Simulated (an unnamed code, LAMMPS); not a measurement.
# Molecular dynamics of glassy 85GeO2-15Li2O (mol %) (78 atoms), part 2 of 2

Aim: follow glassy 85GeO2-15Li2O (mol %) (78 atoms) for a short time with forces from DFT, then look at structure and electrons in the last frame.

unnamed code; Kohn-Sham DFT, PBE, PAW (set soft_2), plane waves.

The cell: 22 Ge, 8 Li and 48 O. The quench rate of 10 K/ps is orders of magnitude faster than experiment. The network of bonds at the start is that of the classical potential that made the cell. The Brillouin zone is sampled at Γ only, in a cell whose shortest periodic width is 10 Å.

So far. Step 3 (Single point at the start): Neighbours are counted within 2.08 Å (O-Ge), 2.58 Å (O-Li).

## Step 4: Dynamics at 900 K

A Langevin thermostat couples each atom to a heat bath, at the price of damped dynamics. The time step is 1.0 fs.

File input.yaml:

```yaml
crystal:
  lattice:
    - [10.36408, 0.0, 0.0]
    - [0.0, 10.36408, 0.0]
    - [0.0, 0.0, 10.36408]
  atoms:
    [... the 78 atom lines of step 3 ...]
kpoints:
  mp_grid: { grid: [1, 1, 1] }
hamiltonian:
  xc: pbe
scf:
  occupations: { method: fermi_dirac, width: 0.078 }
output:
  forces: true
  stress: true
md:
  timestep: 1.0
  n_steps: 330
  ensemble: nvt_langevin
  temperature: 900
  initial_velocities: maxwell_boltzmann
  seed: 9359
```

Command:

```
> dft run input.yaml --threads 4 --pin off --max-ram 8192MiB --backend cpu --events-out ev --progress --plain --runs-dir out
```

Numbers of over 12 decimals in the logs are rounded to 6 here.

What it wrote:

```text
Warning: md: disabling space-group detection — thermal motion breaks the input geometry's symmetry, so no spatial operation reduces the k-mesh or symmetrises the density; time reversal is kept, so that k and −k are solved as one point where they differ and the mesh holds both, and exact exchange and, on two spinor components, a DFT+U term hold to it where the run has them: [...]
Warning: output.stress: scf.convergence.dr2_threshold = 7.8e-8 eV (the default of an md: trajectory) is looser than the 7.8e-9 eV advised for a printed stress (1e-10 eV for each atom of the cell: 78). What an SCF threshold leaves in a stress goes as its square root, and in the free energy as the threshold itself, and one threshold admits the most on a small cell: [...]
Engine: dft, aarch64-unknown-linux-gnu
Pseudopotentials: kind: paw
Pseudopotential: Ge, paw, valence charge 14, recommended cutoff 420 eV (normal), Ge.paw
Pseudopotential: Li, paw, valence charge 3, recommended cutoff 420 eV (normal), Li.paw
Pseudopotential: O, paw, valence charge 6, recommended cutoff 420 eV (normal), O.paw
[... 5 lines on functional and potentials left out ...]
Crystal: 78 atoms, lattice volume = 1113.249 Å³
Basis set: ecut = 420 eV, 21823 PW (Γ), exchange–correlation on 144×144×144 points (8 copies of the dense FFT grid, shifted against one another)
Bands: 388, of which v1, the nominal top of the filled ones, is band 310 counted from 1 (309 counted from 0)
Symmetry: 1 space group operations
k-points: 1
[... 7 lines on functional and potentials left out ...]
Initial density: superposition of atomic densities (neutral atoms: chi_scale 0, normalization atom), corrected by the library's trained network
Initial wavefunctions: pseudopotential atomic-orbital guess
Functional: x = pbe(κ = 0.804, μ = 0.219515), c = pbe(β = 0.066725)
SCF iter   1: F=—  HF=-123361.025113 eV  |F-HF|=—  |Δ(HF+E_count)|=         —  Δρ=2.69e-3  dr2=9.85e-2  ethr=1.77e-3  ⟨swp⟩=6.0  Hψ=1530  notcnv=0  defer=42
preconditioner: auto → Resta (q_TF=auto, 2.475 Å⁻¹)  ε∞=2.7  [insulator: Δε(μ)=1.595 eV  Ē_g=20.864 eV  σ=0.078 eV  W_gap=1.00  n_scr=256 (ndim 8)  ℏωp=27.4 eV  f_vac=0.234  D(μ)=0.00/eV (n_scr^D=0)  ε∞_Penn≈2.7]
SCF iter   2: F=—  HF=-123361.016761 eV  |F-HF|=—  |Δ(HF+E_count)|=   8.35e-3  Δρ=1.47e-3  dr2=2.00e-2  ethr=1.59e-5  ⟨swp⟩=2.0  Hψ=489  notcnv=0  defer=62
SCF iter   3: F=—  HF=-123361.017649 eV  |F-HF|=—  |Δ(HF+E_count)|=   8.88e-4  Δρ=6.62e-4  dr2=5.93e-3  ethr=3.23e-6  ⟨swp⟩=2.0  Hψ=503  notcnv=0  defer=62
SCF iter   4: F=—  HF=-123361.017349 eV  |F-HF|=—  |Δ(HF+E_count)|=   3.00e-4  Δρ=1.89e-4  dr2=4.52e-4  ethr=9.56e-7  ⟨swp⟩=2.0  Hψ=470  notcnv=0  defer=62
[...]
md step    14: t =    14.00 fs  T =   984.6 K  F+E_penalty+E_count = -123362.60308265 eV  E_kin = 9.927507 eV  P_inst = 3.7881 GPa  (7 SCF iters)
md step    19: t =    19.00 fs  T =   978.6 K  F+E_penalty+E_count = -123363.01271688 eV  E_kin = 9.866834 eV  P_inst = 1.7300 GPa  (7 SCF iters)
md step    24: t =    24.00 fs  T =   963.8 K  F+E_penalty+E_count = -123362.60202371 eV  E_kin = 9.716868 eV  P_inst = 0.1961 GPa  (7 SCF iters)
md step    29: t =    29.00 fs  T =   983.4 K  F+E_penalty+E_count = -123362.09028404 eV  E_kin = 9.914446 eV  P_inst = -0.7601 GPa  (7 SCF iters)
[...]
md step   294: t =   294.00 fs  T =  1053.2 K  F+E_penalty+E_count = -123360.81329382 eV  E_kin = 10.618575 eV  P_inst = -0.5212 GPa  (6 SCF iters)
md step   299: t =   299.00 fs  T =  1026.8 K  F+E_penalty+E_count = -123360.47757009 eV  E_kin = 10.352223 eV  P_inst = -0.3240 GPa  (7 SCF iters)
md step   304: t =   304.00 fs  T =   940.8 K  F+E_penalty+E_count = -123360.07818591 eV  E_kin = 9.485057 eV  P_inst = -0.1606 GPa  (7 SCF iters)
md step   306: t =   306.00 fs  T =   897.0 K  F+E_penalty+E_count = -123359.85614815 eV  E_kin = 9.043827 eV  P_inst = -0.0371 GPa  (6 SCF iters)
Step cancelled. What follows is not a result of the run: it is the report of the last solve that finished, which converged after 6 SCF iterations.
Free energy (F): -123359.856148 eV
Harris-Foulkes:  -123359.856148 eV  (|F-HF|=1.05e-8)
Internal energy: -123359.849699 eV  (E = F + TS)
E sigma→0 (E₀):  -123359.852923 eV
Entropy (-TS):   -0.006449 eV (-0.083 meV/atom)
Fermi energy:    4.518288 eV
--- Per-component energies (eV) ---
  E_band       = -6393.937440
  E_kinetic    = 11006.261041
  E_local      = -90755.758562  (includes V_loc(G=0)·N_el)
  E_nonlocal   = 11395.566478
  E_hartree    = 38437.778414
  E_xc         = -5242.928628
  E_vxc        = -5994.405345  (∫ρ·V_xc dr)
  E_paw        = -52331.558693  (= ΣΔE_a)
  E_vpaw       = -8921.284323  (= ΣTr[D̂ρ^β])
  E_aug_tail   = 0.124054  (compensation charges beyond the density's cutoff)
  E_ewald      = -35869.333803
  E_smearing   = -0.006449  (= −TS)
  E_closure    = 0.000000  (closes the sum)
  Σ components = -123359.856148   (vs F -123359.856148, Δ=0.00e0)
--- Forces (eV/Å), atoms counted from 1 ---
  atom   1  Ge     2.42875939    -3.50577959    -0.14433583
  atom   2  Ge    -0.00749721     0.01424262    -2.07417252
  atom   3  Ge    -0.50945063    -1.67739083     0.50667428
  atom   4  Ge     0.89154753     1.05479376     0.18938140
  atom   5  Ge     0.50180155    -0.25208764    -1.18833891
  atom   6  Ge     2.08646488    -1.35636615    -1.02008694
  atom   7  Ge    -0.14963757    -1.81988205     0.64029783
  atom   8  Ge    -0.28324319    -1.13441140    -1.21577993
[...]
atom  13  Ge     0.90730186    -0.20923633    -0.20823720
  atom  14  Ge     1.17979139     0.72395561    -0.81344664
[...]
atom  77  O      0.27829560     1.59860964    -0.97619387
  atom  78  O     -2.16847498    -0.49083649    -2.12524445
  max |Σ_I F_I| component: 1.25e-4 eV/Å
--- Stress (GPa, compression-positive) ---
       -2.135039       1.556956       0.935163
        1.556953       0.685870      -1.620225
        0.935166      -1.620220      -1.265319
  P = ⅓ Tr σ = -0.9048 GPa (-9.048 kbar)
End of that report.
Error: SIGTERM received: cancelled by the caller after 306 completed MD steps
```

Wall time 82 min (4 threads of Arm Neoverse N1, shared host); peak memory 1.6 GiB.

The walk was cut short by its limit. What follows describes the steps that were made.

Rows from the run:

```tsv
time (fs)	T (K)	potential (meV/atom)
0.0	888	0.0
20.0	975	-25.1
41.0	779	12.6
61.0	896	-7.8
82.0	891	-11.0
102.0	808	3.1
122.0	980	-1.8
143.0	764	30.7
163.0	974	9.6
184.0	874	17.9
204.0	912	16.4
224.0	935	18.9
245.0	1065	3.5
265.0	973	11.5
286.0	1042	4.6
306.0	897	14.9
```

Mean square displacement from the first frame to the last: Ge 0.10 Å², Li 0.58 Å², O 0.19 Å².

The mean square displacement by time lag:

```tsv
time lag (fs)	Ge (Å²)	Li (Å²)	O (Å²)
1.0	3.3e-5	2.8e-4	1.4e-4
7.0	0.00156	0.0129	0.00660
13.0	0.00505	0.0408	0.0206
20.0	0.0109	0.0848	0.0415
26.0	0.0166	0.125	0.0600
32.0	0.0227	0.164	0.0778
39.0	0.0296	0.205	0.0977
45.0	0.0354	0.237	0.114
51.0	0.0408	0.267	0.131
58.0	0.0466	0.301	0.148
64.0	0.0512	0.332	0.160
70.0	0.0554	0.363	0.171
77.0	0.0601	0.397	0.183
83.0	0.0640	0.424	0.192
89.0	0.0679	0.446	0.201
96.0	0.0721	0.468	0.211
102.0	0.0754	0.482	0.217
108.0	0.0782	0.491	0.222
115.0	0.0809	0.495	0.227
121.0	0.0828	0.493	0.231
127.0	0.0844	0.487	0.235
134.0	0.0858	0.474	0.240
140.0	0.0866	0.461	0.243
146.0	0.0871	0.448	0.247
153.0	0.0873	0.433	0.250
```

Over the second half of 306 fs the temperature averages 959 K with swings of 61 K r.m.s. From first frame to last Li has the largest mean square displacement, 0.58 Å² at the end; the farthest move is 1.06 Å. The run spans 0.31 ps, too short for its means to be equilibrium values.

## Step 5: Local order late in the run

The g(r) is a mean over the second half; what follows it is taken at the last frame.

Bonds before and after, by the cutoffs listed below:

```tsv
pair	bonds before	bonds after	mean before (Å)	mean after (Å)	spread before (Å)	spread after (Å)
O-Ge	88	89	1.730	1.801	0.041	0.087
```

Density 3.61 g/cm³, 14.27 Å³ an atom.

Mean of 14 frames. g(r), total and by pair (bins of 0.2 Å):

```tsv
r (Å)	total	O-O	O-Ge	O-Li	Ge-Ge	Ge-Li	Li-Li
1.50	0.02	0.00	0.02	0.07	0.00	0.00	0.00
1.70	2.46	0.00	6.50	1.64	0.00	0.00	0.00
1.90	2.10	0.00	4.75	3.59	0.00	0.00	0.00
2.10	0.31	0.00	0.23	1.79	0.00	0.00	0.21
2.30	0.16	0.01	0.09	0.81	0.00	0.00	2.24
2.50	0.35	0.52	0.09	0.57	0.00	0.23	3.30
2.70	0.96	2.05	0.04	0.54	0.00	0.99	3.94
2.90	1.39	2.91	0.16	0.66	0.18	2.00	1.90
3.10	1.30	2.21	0.36	0.73	1.23	2.23	1.64
3.30	0.97	0.96	0.49	0.61	2.79	2.05	1.46
3.50	0.92	0.78	0.69	0.73	2.50	1.58	0.24
3.70	0.83	0.63	1.03	0.89	0.74	0.96	0.51
3.90	0.88	0.53	1.30	1.19	0.55	0.45	0.45
4.10	1.04	0.53	1.57	1.39	0.97	0.52	0.65
4.30	1.14	0.59	1.89	1.18	0.70	0.52	1.92
4.50	1.19	0.74	1.82	1.35	0.75	0.60	1.66
4.70	1.10	0.98	1.22	1.21	0.99	1.02	1.29
4.90	1.02	1.18	0.72	1.16	1.38	0.95	1.07
5.10	0.96	1.27	0.57	0.91	1.29	0.98	0.80
```

Bonds by pair of elements; cutoffs follow the first minimum of g(r), held within bounds set by covalent radii, and pairs that aren't listed don't count as bonded:

```tsv
pair A-B	cutoff (Å)	bonds	mean length (Å)	spread (Å)	shortest (Å)	B about A	A about B
O-Ge	2.27	89	1.80	0.087	1.65	1.85	4.04
O-Li	2.58	30	2.05	0.254	1.59	0.625	3.75
```

The cutoff for O-Li falls short of the minimum of g(r), so counts run low and odd coordinations can be artefacts.

How many atoms have how many bonded neighbours:

```tsv
element	mean	2	3	4	5
Ge	4.04	0	0	21	1
Li	3.75	1	1	5	1
O	2.48	27	19	2	0
```

Bond angles, per cent of each kind in bins of 5°:

```tsv
angle (°)	O-Ge-O	O-Li-O	Ge-O-Li	Ge-O-Ge	Li-O-Li
65–70	0.0	4.5	0.0	0.0	9.1
70–75	0.0	2.3	0.0	0.0	0.0
75–80	0.0	11.4	4.7	0.0	9.1
80–85	2.2	4.5	4.7	0.0	27.3
85–90	0.7	4.5	9.3	0.0	9.1
90–95	7.3	6.8	9.3	0.0	0.0
95–100	14.0	9.1	11.6	0.0	9.1
100–105	16.2	13.6	7.0	0.0	9.1
105–110	11.0	2.3	9.3	2.4	0.0
110–115	21.3	4.5	7.0	0.0	0.0
115–120	11.8	6.8	7.0	9.5	27.3
120–125	8.1	6.8	2.3	14.3	0.0
125–130	4.4	2.3	9.3	16.7	0.0
130–135	1.5	9.1	4.7	2.4	0.0
135–140	0.0	2.3	0.0	7.1	0.0
140–145	0.7	2.3	7.0	14.3	0.0
145–150	0.0	2.3	2.3	11.9	0.0
150–155	0.0	2.3	0.0	2.4	0.0
155–160	0.0	0.0	2.3	4.8	0.0
160–165	0.0	0.0	0.0	9.5	0.0
165–170	0.7	0.0	0.0	2.4	0.0
170–175	0.0	2.3	0.0	2.4	0.0
175–180	0.0	0.0	2.3	0.0	0.0
```

Bond angles (no mean is given where the spread exceeds 20°):

```tsv
angle	count	mean (°)	spread (°)
O-Ge-O	136	109	12.2
O-Li-O	44	-	-
Ge-O-Li	43	-	-
Ge-O-Ge	42	138	16
Li-O-Li	11	93.8	17
```

Oxygen atoms by the number of network formers (Si, P, Ge, B, Al, As, Ga) bound to them:

```tsv
network formers bound to O	O atoms	per cent
0	0	0
1	8	16.7
2	39	81.2
3	1	2.1
```

Network units: each former by its oxygen neighbours and how many of them bridge to another former:

```tsv
former	O neighbours	bridging O	atoms
Ge	4	2	2
Ge	4	3	4
Ge	4	4	15
Ge	5	5	1
```

Bond length by coordination (bonds to H left out):

```tsv
element	coordination	atoms	mean bond length (Å)
Ge	4	21	1.79
Ge	5	1	1.99
Li	2	1	2.02
Li	3	1	1.92
Li	4	5	2.05
Li	5	1	2.15
O	2	27	1.79
O	3	19	1.92
O	4	2	2.00
```

Rings of the network by King's shortest-path rule, up to 12 atoms, one path for each pair of neighbours; H, halogens, alkali and alkaline-earth atoms are left out, and the last column divides by all other atoms, bonded or not:

```tsv
ring size (atoms)	rings	per network atom
6	1	0.014
8	2	0.029
10	5	0.071
12	10	0.143
```

For some of the pairs, g(r) has its first main peak near 3.0 Å (O-O), 1.8 Å (O-Ge), 1.8 Å (O-Li), 3.3 Å (Ge-Ge) and 3.0 Å (Ge-Li). The O-Ge-O angle averages 109° with a spread of 12°. 81 % of the oxygens bridge two formers (Ge) and 17 % are non-bridging; 2 % join three. The commonest Ge unit has 4 oxygens, 4 of them shared with other formers (15 of 22 atoms). Rings of 12 atoms are the most common (56 % of those counted); sizes run from 6 to 12, where the search stops.

## Step 6: Summary of results

```
mean temperature, second half  : 959.3 K
temperature swing, second half : 60.89 K
mean pressure, second half     : -0.5786 GPa
wall time of the 2 DFT runs    : 82 min
```

Over the second half of 306 fs the temperature averages 959 K with swings of 61 K r.m.s. The run spans 0.31 ps, too short for its means to be equilibrium values. 81 % of the oxygens bridge two formers (Ge) and 17 % are non-bridging; 2 % join three.

Caveats: The force components of 1.2 eV/Å r.m.s. come partly from thermal motion and partly from the difference between the classical potential and DFT. The pressure of 6.8 GPa is that of one thermal frame at a volume set beforehand, without the kinetic term.

[Logs are printed without paths, hosts, clocks, repeated set-up lines and the standing remarks that a program may print on its own settings, such as how far it seeks lower states.]

[Hosts, paths, dates, database ids (printed as entryN), source tags and the programs' standing remarks are cut or masked in the printed files.]
